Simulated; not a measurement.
# SiC/MoS2/Hf: a contact from a semiconductor to a metal, part 2 of 5

Aim: where the metal's Fermi level sits in the semiconductor's gap in SiC/MoS2/Hf, and what the stack passes. The semiconductor is SiC zinc blende(111), undoped, with its far face capped by hydrogen, and the metal is Hf hcp(0001), with MoS2 3R layers between them (two layers in the relaxed core). After relaxation the nearest pair at the metal is Hf–S at 2.60 Å, along the normal. The common net has a side of 3.097 Å, which strains the semiconductor by +0.0 %, the layer between by -2.3 % and the metal by -3.2 %, against typed lattice constants near PBE's. The first steps treat the bulk crystals alone.

PBE+D3(BJ) DFT, plane waves, PAW files (the session's first sound run).

So far: The starting structure; Layer spacing of the electrode, 6 atoms, electrode SiC zinc blende(111).

## Step 3: The strained electrode, 2 atoms, electrode Hf hcp(0001)

System of this step: Hf. It takes space group P6_3/mmc (No. 194, hexagonal). The conventional cell has a = 3.097 Å, b = 3.097 Å, c = 5.164 Å, α = 90.00°, β = 90.00°, γ = 120.00°. Hf has 12 Hf at 3.10 to 3.14 Å nearest.

The electrode is held to the junction's net and relaxed along the normal; its spacing is used for the ideal lead layers.

File input.yaml:

```yaml
crystal:
  lattice:
    - [3.097, 0.0, 0.0]
    - [-1.5485, 2.6820806755, 0.0]
    - [0.0, 0.0, 5.1637828125]
  atoms:
    - { symbol: Hf, position: [0.0, 0.0, 0.0] }
    - { symbol: Hf, position: [0.3333333333, 0.6666666667, 0.5] }
kpoints:
  mp_grid: { grid: [12, 12, 6] }
scf:
  occupations: { method: fermi_dirac, width: 0.1 }
  max_iter: 150
hamiltonian:
  xc: pbe
  dispersion: d3bj
relax:
  f_tol: 0.01
  max_steps: 40
  cell: { fix: [a, b, angles] }
```

Started as:

```
> dft run input.yaml --threads 4 --pin off --max-ram 16384MiB --backend cpu --events-out ev --progress --plain --runs-dir out
```

Numbers of over 12 decimals in the logs are rounded to 6 here.

What it wrote:

```text
[...]
Crystal: 2 atoms, lattice volume = 42.892 Å³
Basis set: ecut = 420 eV, 833 PW (Γ), exchange–correlation on 48×48×72 points (8 copies of the dense FFT grid, shifted against one another)
Bands: 32, of which v1, the nominal top of the filled ones, is band 26 counted from 1 (25 counted from 0)
Symmetry: 24 space group operations
[...]
k-points: 76 of 864
[...]
SCF iter   1: F=—  HF=-31443.623188 eV  |F-HF|=—  |Δ(HF+E_count)|=         —  Δρ=3.05e-3  dr2=1.90e-3  ethr=1.77e-3  ⟨swp⟩=4.4  Hψ=8009  notcnv=0
[...]
SCF iter   6: F=-31443.623424 eV  HF=-31443.623424 eV  |F-HF|=7.49e-10  |Δ(HF+E_count)|=   3.29e-7  Δρ=1.27e-5  dr2=3.70e-8  ethr=1.92e-10  ⟨swp⟩=5.0  Hψ=9736  notcnv=0
SCF 1 converged in 6 iterations: F = -31443.623424 eV  dr2 = 3.70e-8
[...]
relax step   1: F+E_penalty+E_count = -31443.62342413 eV  Δ(F+E_penalty+E_count) = +0.000e0 eV  max|allowed force component| = 1.203e-16 eV/Å  Δτ_max = 0.0000 Å  P = +2.120 GPa  Ω = 42.892 Å³  fix = [a, b, alpha, beta, gamma]  reactions: a +4.341, b +4.341 GPa  (6 SCF iters, dr2 threshold 1.00e-7 eV, accepted)
Crystal: 2 atoms, lattice volume = 41.965 Å³
Basis set: ecut = 420 eV, 809 PW (Γ), exchange–correlation on 48×48×72 points (8 copies of the dense FFT grid, shifted against one another)
[...]
SCF iter   6: F=-31443.624127 eV  HF=-31443.624127 eV  |F-HF|=8.39e-9  |Δ(HF+E_count)|=   2.19e-8  Δρ=4.79e-6  dr2=5.86e-9  ethr=1.87e-10  ⟨swp⟩=4.0  Hψ=8706  notcnv=0
SCF 2 converged in 6 iterations: F = -31443.624127 eV  dr2 = 5.86e-9
relax step   2: F+E_penalty+E_count = -31443.62412690 eV  Δ(F+E_penalty+E_count) = -7.028e-4 eV  max|allowed force component| = 2.776e-16 eV/Å  Δτ_max = 0.0000 Å  P = +4.807 GPa  Ω = 41.965 Å³  energy of the carried Pulay correction = +2.803e-4 eV  fix = [a, b, alpha, beta, gamma]  reactions: a +6.072, b +6.072 GPa  (6 SCF iters, dr2 threshold 2.00e-7 eV, accepted)
Crystal: 2 atoms, lattice volume = 42.424 Å³
[...]
SCF iter   5: F=-31443.627108 eV  HF=-31443.627108 eV  |F-HF|=8.97e-9  |Δ(HF+E_count)|=   3.09e-7  Δρ=8.19e-6  dr2=2.25e-8  ethr=3.85e-10  ⟨swp⟩=4.6  Hψ=9054  notcnv=0
SCF 3 converged in 5 iterations: F = -31443.627108 eV  dr2 = 2.25e-8
relax step   3: F+E_penalty+E_count = -31443.62710782 eV  Δ(F+E_penalty+E_count) = -2.981e-3 eV  max|allowed force component| = 1.480e-16 eV/Å  Δτ_max = 0.0000 Å  P = +3.438 GPa  Ω = 42.424 Å³  energy of the carried Pulay correction = +1.408e-4 eV  fix = [a, b, alpha, beta, gamma]  reactions: a +5.194, b +5.194 GPa  (5 SCF iters, dr2 threshold 2.00e-7 eV, accepted)
[...]
relax step   4: F+E_penalty+E_count = -31443.62711574 eV  Δ(F+E_penalty+E_count) = -7.919e-6 eV  max|allowed force component| = 3.146e-16 eV/Å  Δτ_max = 0.0000 Å  P = +3.480 GPa  Ω = 42.410 Å³  energy of the carried Pulay correction = +1.452e-4 eV  fix = [a, b, alpha, beta, gamma]  reactions: a +5.222, b +5.222 GPa  (4 SCF iters, dr2 threshold 1.38e-8 eV, accepted)
[...]
SCF iter   6: F=-31443.626975 eV  HF=-31443.626975 eV  |F-HF|=1.46e-11  |Δ(HF+E_count)|=    0.00e0  Δρ=3.15e-8  dr2=2.94e-13  ethr=1.00e-12  ⟨swp⟩=5.4  Hψ=11055  notcnv=0
SCF 5 converged in 6 iterations: F = -31443.626975 eV  dr2 = 2.94e-13
relax step   5: F+E_penalty+E_count = -31443.62697459 eV  Δ(F+E_penalty+E_count) = +1.411e-4 eV  max|allowed force component| = 3.146e-16 eV/Å  Δτ_max = 0.0000 Å  P = +3.479 GPa  Ω = 42.410 Å³  fix = [a, b, alpha, beta, gamma]  reactions: a +5.221, b +5.221 GPa  stress off target by 4.82e-3 GPa on what of the cell is left free  SCF on the basis re-selected at this cell (its energy is not comparable with the rows above)  (6 SCF iters)
[...]
SCF converged after 6 iterations
Free energy (F): -31443.626975 eV
[...]
Internal energy: -31443.569709 eV  (E = F + TS)
E sigma→0 (E₀):  -31443.598342 eV
Entropy (-TS):   -0.057265 eV (-28.633 meV/atom)
Fermi energy:    21.070235 eV
[...]
--- Stress (GPa, compression-positive) ---
        5.221416       0.000000       0.000000
        0.000000       5.221416       0.000000
        0.000000       0.000000      -0.004816
  P = ⅓ Tr σ = 3.4793 GPa (34.793 kbar)
--- Relaxed structure (4 steps of the walk, 4 accepted, 1 SCFs on fresh bases) ---
[...]
cell:  # Å, volume = 42.4096 Å³
    - [3.097000, 0, 0]
    - [-1.548500, 2.682081, 0]
    - [0, 0, 5.105656]
  atoms:
    - { symbol: Hf, position: [9.251858539620035e-18, -5.08852219630634e-17, 0] }
    - { symbol: Hf, position: [0.333333, 0.666667, 0.5] }
```

It took 7 s on 4 threads of Arm Neoverse V1, shared host; peak memory 0.41 GiB; 25 s of CPU time.

The steps of the relaxation:

```tsv
step	energy less that of the first step (eV)	largest force component (eV/Å)	pressure (GPa)	volume (Å³)
1	0.0000	0.0000	2.12	42.89
2	-0.0007	0.0000	4.81	41.97
3	-0.0037	0.0000	3.44	42.42
4	-0.0037	0.0000	3.48	42.41
5*	-0.0036	0.0000	3.48	42.41
```

Relaxation steps marked * repeat the geometry before them on a plane-wave basis chosen anew for their cell, so energy and pressure can jump there.

Forces are held to the 24 operations that the run works with; a distortion that breaks them can't arise in this run.

```tsv
conventional cell, symmetrised	before	after	change
a (Å)	3.097	3.097	-0.0 %
b (Å)	3.097	3.097	-0.0 %
c (Å)	5.164	5.106	-1.1 %
volume (Å³/atom)	21.45	21.20	-1.1 %
```

Final coordinates:

```xyz
2
Lattice="3.0970 0.0000 0.0000 -1.5485 2.6821 0.0000 0.0000 0.0000 5.1057" Properties=species:S:1:pos:R:3 pbc="T T T"
Hf    0.0000    0.0000    0.0000
Hf    0.0000    1.7881    2.5528
```

Numbers from this step:

```
free energy  : -31443.6270 eV
Fermi energy : 21.07 eV
pressure     : 3.479 GPa
```

## Step 4: Relaxing the interfaces

System of this step: SiC/MoS2/Hf. The cell holds 18 atoms: 3 C, 3 Si, 4 S, 2 Mo, 5 Hf and 1 H. Its edges and angles: a = 3.097 Å, b = 3.097 Å, c = 47.071 Å, α = 90.0°, β = 90.0°, γ = 120.0°. Vacuum lies along c.

The bonds at the contact set its dipole, and with it the barrier heights, so the interface is relaxed first in a short slab. The dipole correction removes the field between the unlike outer faces.

File input.yaml:

```yaml
crystal:
  lattice:
    - [3.097, 0.0, 0.0]
    - [-1.5485, 2.6820806755, 0.0]
    - [0.0, 0.0, 47.0708500832]
  atoms:
    - { symbol: C, position: [0.0, 0.0, 0.1699565652] }
    - { symbol: Si, position: [0.33333333, 0.66666667, 0.1833877395] }
    - { symbol: C, position: [0.33333333, 0.66666667, 0.2236812624] }
    - { symbol: Si, position: [0.66666667, 0.33333333, 0.2371124366] }
    - { symbol: C, position: [0.66666667, 0.33333333, 0.2774059595] }
    - { symbol: Si, position: [0.0, 0.0, 0.2908371338] }
    - { symbol: S, position: [0.0, 0.0, 0.3524463887] }
    - { symbol: Mo, position: [0.66666667, 0.33333333, 0.3855879189] }
    - { symbol: S, position: [0.0, 0.0, 0.4187294491] }
    - { symbol: S, position: [0.66666667, 0.33333333, 0.482746422] }
    - { symbol: Mo, position: [0.33333333, 0.66666667, 0.5158879522] }
    - { symbol: S, position: [0.66666667, 0.33333333, 0.5490294824] }
    - { symbol: Hf, position: [0.66666667, 0.33333333, 0.6106387373] }
    - { symbol: Hf, position: [0.0, 0.0, 0.6654899117] }
    - { symbol: Hf, position: [0.66666667, 0.33333333, 0.7203410861] }
    - { symbol: Hf, position: [0.0, 0.0, 0.7751922604] }
    - { symbol: Hf, position: [0.66666667, 0.33333333, 0.8300434348] }
    - { symbol: H, position: [0.0, 0.0, 0.1465875375] }
kpoints:
  mp_grid: { grid: [8, 8, 1] }
scf:
  occupations: { method: fermi_dirac, width: 0.1 }
  max_iter: 150
hamiltonian:
  xc: pbe
  dispersion: d3bj
efield:
  axis: 3
  dipole_correction: true
relax:
  f_tol: 0.04
  max_steps: 60
output:
  forces: true
```

What it wrote:

```text
[...]
Crystal: 18 atoms, lattice volume = 390.989 Å³
Basis set: ecut = 420 eV, 7597 PW (Γ), exchange–correlation on 48×48×640 points (8 copies of the dense FFT grid, shifted against one another)
Bands: 125, of which v1, the nominal top of the filled ones, is band 104 counted from 1 (103 counted from 0)
Symmetry: 6 space group operations
[...]
k-points: 10 of 64 (time reversal used)
[...]
SCF iter   1: F=—  HF=-94813.447037 eV  |F-HF|=—  |Δ(HF+E_count)|=         —  Δρ=8.58e-3  dr2=1.63e1  ethr=1.77e-3  p=-0.123 e·Å  D=-5.71e-2 V/Å  ΔV_dip=2.69 eV  dr2_dipole=1.01e0  V_vac-E_F(+/−)=4.55/1.86 eV  ⟨swp⟩=7.4  Hψ=5501  notcnv=0  defer=3
efield: sawtooth ramp at fractional position 0.9383 (placed from the atoms, in the widest stretch of the axis that holds none; the zero of the levels goes with the place), width 0.1000; the density the first Hamiltonian is built on has a dipole p = -0.123 e·Å; the dipole correction subtracts the counter field D = -5.71e-2 V/Å, which shifts the + side's vacuum level by +2.69 eV against the − side's; the planar-averaged density in the ramp window peaks in size at 3.0e-4 e/Å³
[...]
SCF iter   2: F=—  HF=-94813.180281 eV  |F-HF|=—  |Δ(HF+E_count)|=   2.67e-1  Δρ=4.89e-3  dr2=9.58e-1  ethr=1.77e-3  p=-0.063 e·Å  D=-2.90e-2 V/Å  ΔV_dip=1.36 eV  dr2_dipole=3.61e-1  V_vac-E_F(+/−)=4.43/3.07 eV  ⟨swp⟩=2.9  Hψ=1749  notcnv=0  defer=7
[...]
SCF iter   9: F=-94813.107098 eV  HF=-94813.107115 eV  |F-HF|=1.69e-5  |Δ(HF+E_count)|=   3.17e-6  Δρ=2.63e-5  dr2=1.90e-5  ethr=1.93e-8  p=-0.075 e·Å  D=-3.48e-2 V/Å  ΔV_dip=1.64 eV  dr2_dipole=1.01e-6  V_vac-E_F(+/−)=4.42/2.78 eV  ⟨swp⟩=3.8  Hψ=4829  notcnv=0
WARN: efield: at this solve's end the planar-averaged density reaches 1.76e-4 e/Å³ inside the ramp window [0.9171, 0.0596] (bound 1e-5 e/Å³); the window's nearer edge stands 4.10 Å from this solve's nearest atom along the axis. Its work functions, free energy, forces, stress, dipole, levels and responses can be off, and this figure does not tell by how much. The cell may have no vacuum along `efield.axis`. A short vacuum, a low `basis.ecutwfc` or `basis.ecutrho_ratio` and negative occupations (`scf.occupations.method`) can put density there. See the manual's quickstart, § The vacuum guard
SCF 1 converged in 9 iterations: F = -94813.107098 eV  dr2 = 1.90e-5
[...]
relax step   1: F+E_penalty+E_count = -94813.10709782 eV  Δ(F+E_penalty+E_count) = +0.000e0 eV  max|allowed force component| = 1.432e0 eV/Å  Δτ_max = 0.0000 Å  (9 SCF iters, dr2 threshold 4.00e-5 eV, accepted)
[...]
SCF iter   1: F=—  HF=-94813.743271 eV  |F-HF|=—  |Δ(HF+E_count)|=         —  Δρ=1.46e-2  dr2=1.56e1  ethr=3.10e-3  p=-0.075 e·Å  D=-3.48e-2 V/Å  ΔV_dip=1.64 eV  dr2_dipole=6.08e0  V_vac-E_F(+/−)=4.41/2.78 eV  ⟨swp⟩=4.8  Hψ=3350  notcnv=0  defer=4
efield: sawtooth ramp at fractional position 0.9383 (handed on by an earlier solve), width 0.1000; the density the first Hamiltonian is built on has a dipole p = -0.075 e·Å; the dipole correction subtracts the counter field D = -3.48e-2 V/Å, which shifts the + side's vacuum level by +1.64 eV against the − side's; the planar-averaged density in the ramp window peaks in size at 9.8e-5 e/Å³
[...]
SCF iter   2: F=—  HF=-94813.571907 eV  |F-HF|=—  |Δ(HF+E_count)|=   1.71e-1  Δρ=7.31e-3  dr2=8.64e-1  ethr=3.10e-3  p=-0.133 e·Å  D=-6.16e-2 V/Å  ΔV_dip=2.90 eV  dr2_dipole=3.95e-3  V_vac-E_F(+/−)=4.22/1.33 eV  ⟨swp⟩=2.2  Hψ=1870  notcnv=0  defer=11
[...]
SCF iter   8: F=-94813.435999 eV  HF=-94813.436045 eV  |F-HF|=4.57e-5  |Δ(HF+E_count)|=   1.91e-5  Δρ=4.21e-5  dr2=5.17e-5  ethr=4.83e-8  p=-0.091 e·Å  D=-4.22e-2 V/Å  ΔV_dip=1.99 eV  dr2_dipole=1.39e-6  V_vac-E_F(+/−)=4.41/2.42 eV  ⟨swp⟩=4.1  Hψ=5022  notcnv=0
[...]
SCF 2 converged in 8 iterations: F = -94813.435999 eV  dr2 = 5.17e-5
relax step   2: F+E_penalty+E_count = -94813.43599931 eV  Δ(F+E_penalty+E_count) = -3.289e-1 eV  max|allowed force component| = 6.664e-1 eV/Å  Δτ_max = 0.1943 Å  (8 SCF iters, dr2 threshold 1.00e-4 eV, accepted)
SCF iter   1: F=—  HF=-94813.831283 eV  |F-HF|=—  |Δ(HF+E_count)|=         —  Δρ=1.39e-2  dr2=9.79e0  ethr=3.10e-3  p=-0.091 e·Å  D=-4.22e-2 V/Å  ΔV_dip=1.99 eV  dr2_dipole=3.85e0  V_vac-E_F(+/−)=4.37/2.38 eV  ⟨swp⟩=4.6  Hψ=3536  notcnv=0  defer=4
[...]
SCF iter   8: F=-94813.641378 eV  HF=-94813.641386 eV  |F-HF|=8.66e-6  |Δ(HF+E_count)|=   1.26e-6  Δρ=2.01e-5  dr2=9.70e-6  ethr=1.34e-8  p=-0.105 e·Å  D=-4.85e-2 V/Å  ΔV_dip=2.28 eV  dr2_dipole=1.67e-7  V_vac-E_F(+/−)=4.42/2.14 eV  ⟨swp⟩=3.5  Hψ=4971  notcnv=0
[...]
SCF 3 converged in 8 iterations: F = -94813.641378 eV  dr2 = 9.70e-6
relax step   3: F+E_penalty+E_count = -94813.64137754 eV  Δ(F+E_penalty+E_count) = -2.054e-1 eV  max|allowed force component| = 6.048e-1 eV/Å  Δτ_max = 0.1949 Å  (8 SCF iters, dr2 threshold 2.78e-5 eV, accepted)
[... from here on, the SCF cycles and remarks between the steps are left out ...]
relax step   4: F+E_penalty+E_count = -94813.61696890 eV  Δ(F+E_penalty+E_count) = +2.441e-2 eV  max|allowed force component| = 1.420e0 eV/Å  Δτ_max = 0.1935 Å  (7 SCF iters, dr2 threshold 7.92e-5 eV, rejected (line search))
relax step   5: F+E_penalty+E_count = -94813.70721474 eV  Δ(F+E_penalty+E_count) = -6.584e-2 eV  max|allowed force component| = 2.839e-1 eV/Å  Δτ_max = 0.0935 Å  (11 SCF iters, accepted)
relax step   6: F+E_penalty+E_count = -94813.72846597 eV  Δ(F+E_penalty+E_count) = -2.125e-2 eV  max|allowed force component| = 3.578e-1 eV/Å  Δτ_max = 0.0963 Å  (7 SCF iters, dr2 threshold 1.78e-5 eV, accepted)
relax step   7: F+E_penalty+E_count = -94813.75126895 eV  Δ(F+E_penalty+E_count) = -2.280e-2 eV  max|allowed force component| = 2.617e-2 eV/Å  Δτ_max = 0.1050 Å  (7 SCF iters, dr2 threshold 2.82e-5 eV, accepted)
relax step   8: F+E_penalty+E_count = -94813.75127412 eV  Δ(F+E_penalty+E_count) = -5.174e-6 eV  max|allowed force component| = 2.573e-2 eV/Å  Δτ_max = 0.0000 Å  (5 SCF iters, accepted)
relax step   9: F+E_penalty+E_count = -94813.75726045 eV  Δ(F+E_penalty+E_count) = -5.986e-3 eV  max|allowed force component| = 1.184e-1 eV/Å  Δτ_max = 0.1958 Å  (12 SCF iters, accepted)
relax step  10: F+E_penalty+E_count = -94813.76006508 eV  Δ(F+E_penalty+E_count) = -2.805e-3 eV  max|allowed force component| = 1.118e-1 eV/Å  Δτ_max = 0.0771 Å  (7 SCF iters, dr2 threshold 1.36e-5 eV, accepted)
relax step  11: F+E_penalty+E_count = -94813.76128935 eV  Δ(F+E_penalty+E_count) = -1.224e-3 eV  max|allowed force component| = 7.630e-3 eV/Å  Δτ_max = 0.0181 Å  (5 SCF iters, dr2 threshold 1.11e-5 eV, accepted)
[...]
SCF iter   4: F=-94813.761293 eV  HF=-94813.761293 eV  |F-HF|=4.88e-8  |Δ(HF+E_count)|=   4.48e-9  Δρ=2.42e-6  dr2=9.12e-8  ethr=4.83e-11  p=-0.110 e·Å  D=-5.07e-2 V/Å  ΔV_dip=2.39 eV  dr2_dipole=6.35e-9  V_vac-E_F(+/−)=4.42/2.03 eV  ⟨swp⟩=3.9  Hψ=5128  notcnv=0
[...]
SCF 12 converged in 4 iterations: F = -94813.761293 eV  dr2 = 9.12e-8
relax step  12: F+E_penalty+E_count = -94813.76129267 eV  Δ(F+E_penalty+E_count) = -3.318e-6 eV  max|allowed force component| = 7.488e-3 eV/Å  Δτ_max = 0.0000 Å  (4 SCF iters, accepted)
SCF converged after 4 iterations
Free energy (F): -94813.761293 eV
[...]
Internal energy: -94813.461140 eV  (E = F + TS)
E sigma→0 (E₀):  -94813.611216 eV
Entropy (-TS):   -0.300153 eV (-16.675 meV/atom)
Fermi energy:    9.940132 eV
Dipole field:    D = -0.050609 V/Å  (p = -0.109353 e·Å, saw-weighted, corrected)
Work function:   Φ+ = 4.4173 eV   Φ− = 2.0358 eV
Levels:          The Fermi level and band energies are counted from a zero that moves with the ramp; work functions are not
Vacuum region:   at the solve's end the planar-averaged density reaches 3.91e-5 e/Å³ inside the ramp window [0.9171, 0.0596] (bound 1e-5 e/Å³)
[...]
--- Forces (eV/Å), atoms counted from 1 ---
  atom   1  C      0.00000000    -0.00000000     0.00020331
  atom   2  Si     0.00000000     0.00000000    -0.00141732
  atom   3  C     -0.00000000    -0.00000000     0.00207865
  atom   4  Si     0.00000000     0.00000000    -0.00293568
  atom   5  C     -0.00000000    -0.00000000     0.00748798
  atom   6  Si     0.00000000     0.00000000    -0.00582129
  atom   7  S     -0.00000000    -0.00000000     0.00315431
  atom   8  Mo    -0.00000000    -0.00000000    -0.00187662
  atom   9  S     -0.00000000    -0.00000000     0.00137411
  atom  10  S      0.00000000    -0.00000000     0.00143408
  atom  11  Mo    -0.00000000    -0.00000000    -0.00248439
  atom  12  S     -0.00000000    -0.00000000     0.00548975
  atom  13  Hf    -0.00000000    -0.00000000    -0.00104464
  atom  14  Hf     0.00000000     0.00000000    -0.00150004
  atom  15  Hf    -0.00000000    -0.00000000    -0.00273107
  atom  16  Hf     0.00000000     0.00000000    -0.00059132
  atom  17  Hf    -0.00000000    -0.00000000    -0.00072578
  atom  18  H      0.00000000     0.00000000    -0.00008603
  max |Σ_I F_I| component: 8.00e-6 eV/Å
--- Relaxed structure (12 steps of the walk, 11 accepted, 0 SCFs on fresh bases) ---
  F+E_penalty+E_count = -94813.76129267 eV   max|allowed force component| = 7.488e-3 eV/Å
  atoms:
    - { symbol: C, position: [4.711166729564804e-17, -7.607083681885081e-17, 0.182032] }
    - { symbol: Si, position: [0.333333, 0.666667, 0.194572] }
    - { symbol: C, position: [0.333333, 0.666667, 0.234722] }
    - { symbol: Si, position: [0.666667, 0.333333, 0.247576] }
    - { symbol: C, position: [0.666667, 0.333333, 0.288163] }
    - { symbol: Si, position: [4.565177269351667e-17, -7.607083681885086e-17, 0.300317] }
    - { symbol: S, position: [3.757958856312915e-17, -7.607083681885093e-17, 0.347575] }
    - { symbol: Mo, position: [0.666667, 0.333333, 0.382745] }
    - { symbol: S, position: [3.9099410048668636e-17, -7.607083681885093e-17, 0.416560] }
    - { symbol: S, position: [0.666667, 0.333333, 0.477875] }
    - { symbol: Mo, position: [0.333333, 0.666667, 0.511478] }
    - { symbol: S, position: [0.666667, 0.333333, 0.546015] }
    - { symbol: Hf, position: [0.666667, 0.333333, 0.601285] }
    - { symbol: Hf, position: [3.436082360088894e-17, -7.60708368188508e-17, 0.654896] }
    - { symbol: Hf, position: [0.666667, 0.333333, 0.709403] }
    - { symbol: Hf, position: [3.4525057540707903e-17, -7.607083681885077e-17, 0.764890] }
    - { symbol: Hf, position: [0.666667, 0.333333, 0.816451] }
    - { symbol: H, position: [4.704704673227632e-17, -7.607083681885081e-17, 0.158548] }
```

Wall time 2.9 min (4 threads); peak memory 1.4 GiB; 11 min of CPU time.

This run has no spin polarisation although its electron count is odd.

The steps of the relaxation:

```tsv
step	energy less that of the first step (eV)	largest force component (eV/Å)
1	0.0000	1.4319
2	-0.3289	0.6664
3	-0.5343	0.6048
4	-0.5099	1.4202
5	-0.6001	0.2839
6	-0.6214	0.3578
7	-0.6442	0.0262
8	-0.6442	0.0257
9	-0.6502	0.1184
10	-0.6530	0.1118
11	-0.6542	0.0076
12	-0.6542	0.0075
```

Relaxation step 4 was tried and not accepted.

The run keeps the 6 symmetry operations that it works with, so distortions that break them were not tested.

The atoms that moved most (Å):

```tsv
atom	dx	dy	dz	length
Hf17	0.000	0.000	-0.640	0.640
C1	0.000	0.000	0.568	0.568
H18	0.000	0.000	0.563	0.563
Si2	0.000	0.000	0.526	0.526
C3	0.000	0.000	0.520	0.520
Hf15	0.000	0.000	-0.515	0.515
C5	0.000	0.000	0.506	0.506
Hf14	0.000	0.000	-0.499	0.499
```

Numbers from this step:

```yaml
free_energy: -94813.7613 eV
fermi_energy: 9.940 eV
```

The largest force component on a free atom ends at 0.0075 eV/Å. At one or more of this run's solves the program warned of density in the dipole ramp over its bound, where dipole, forces and levels can be off.

(Continued in part 3 of 5.)

[Logs are printed without paths, hosts, clocks, repeated set-up lines and the standing remarks that a program may print on its own settings, such as how far it seeks lower states.]

[Hosts, paths, dates, database ids (printed as entryN), source tags and the programs' standing remarks are cut or masked in the printed files.]
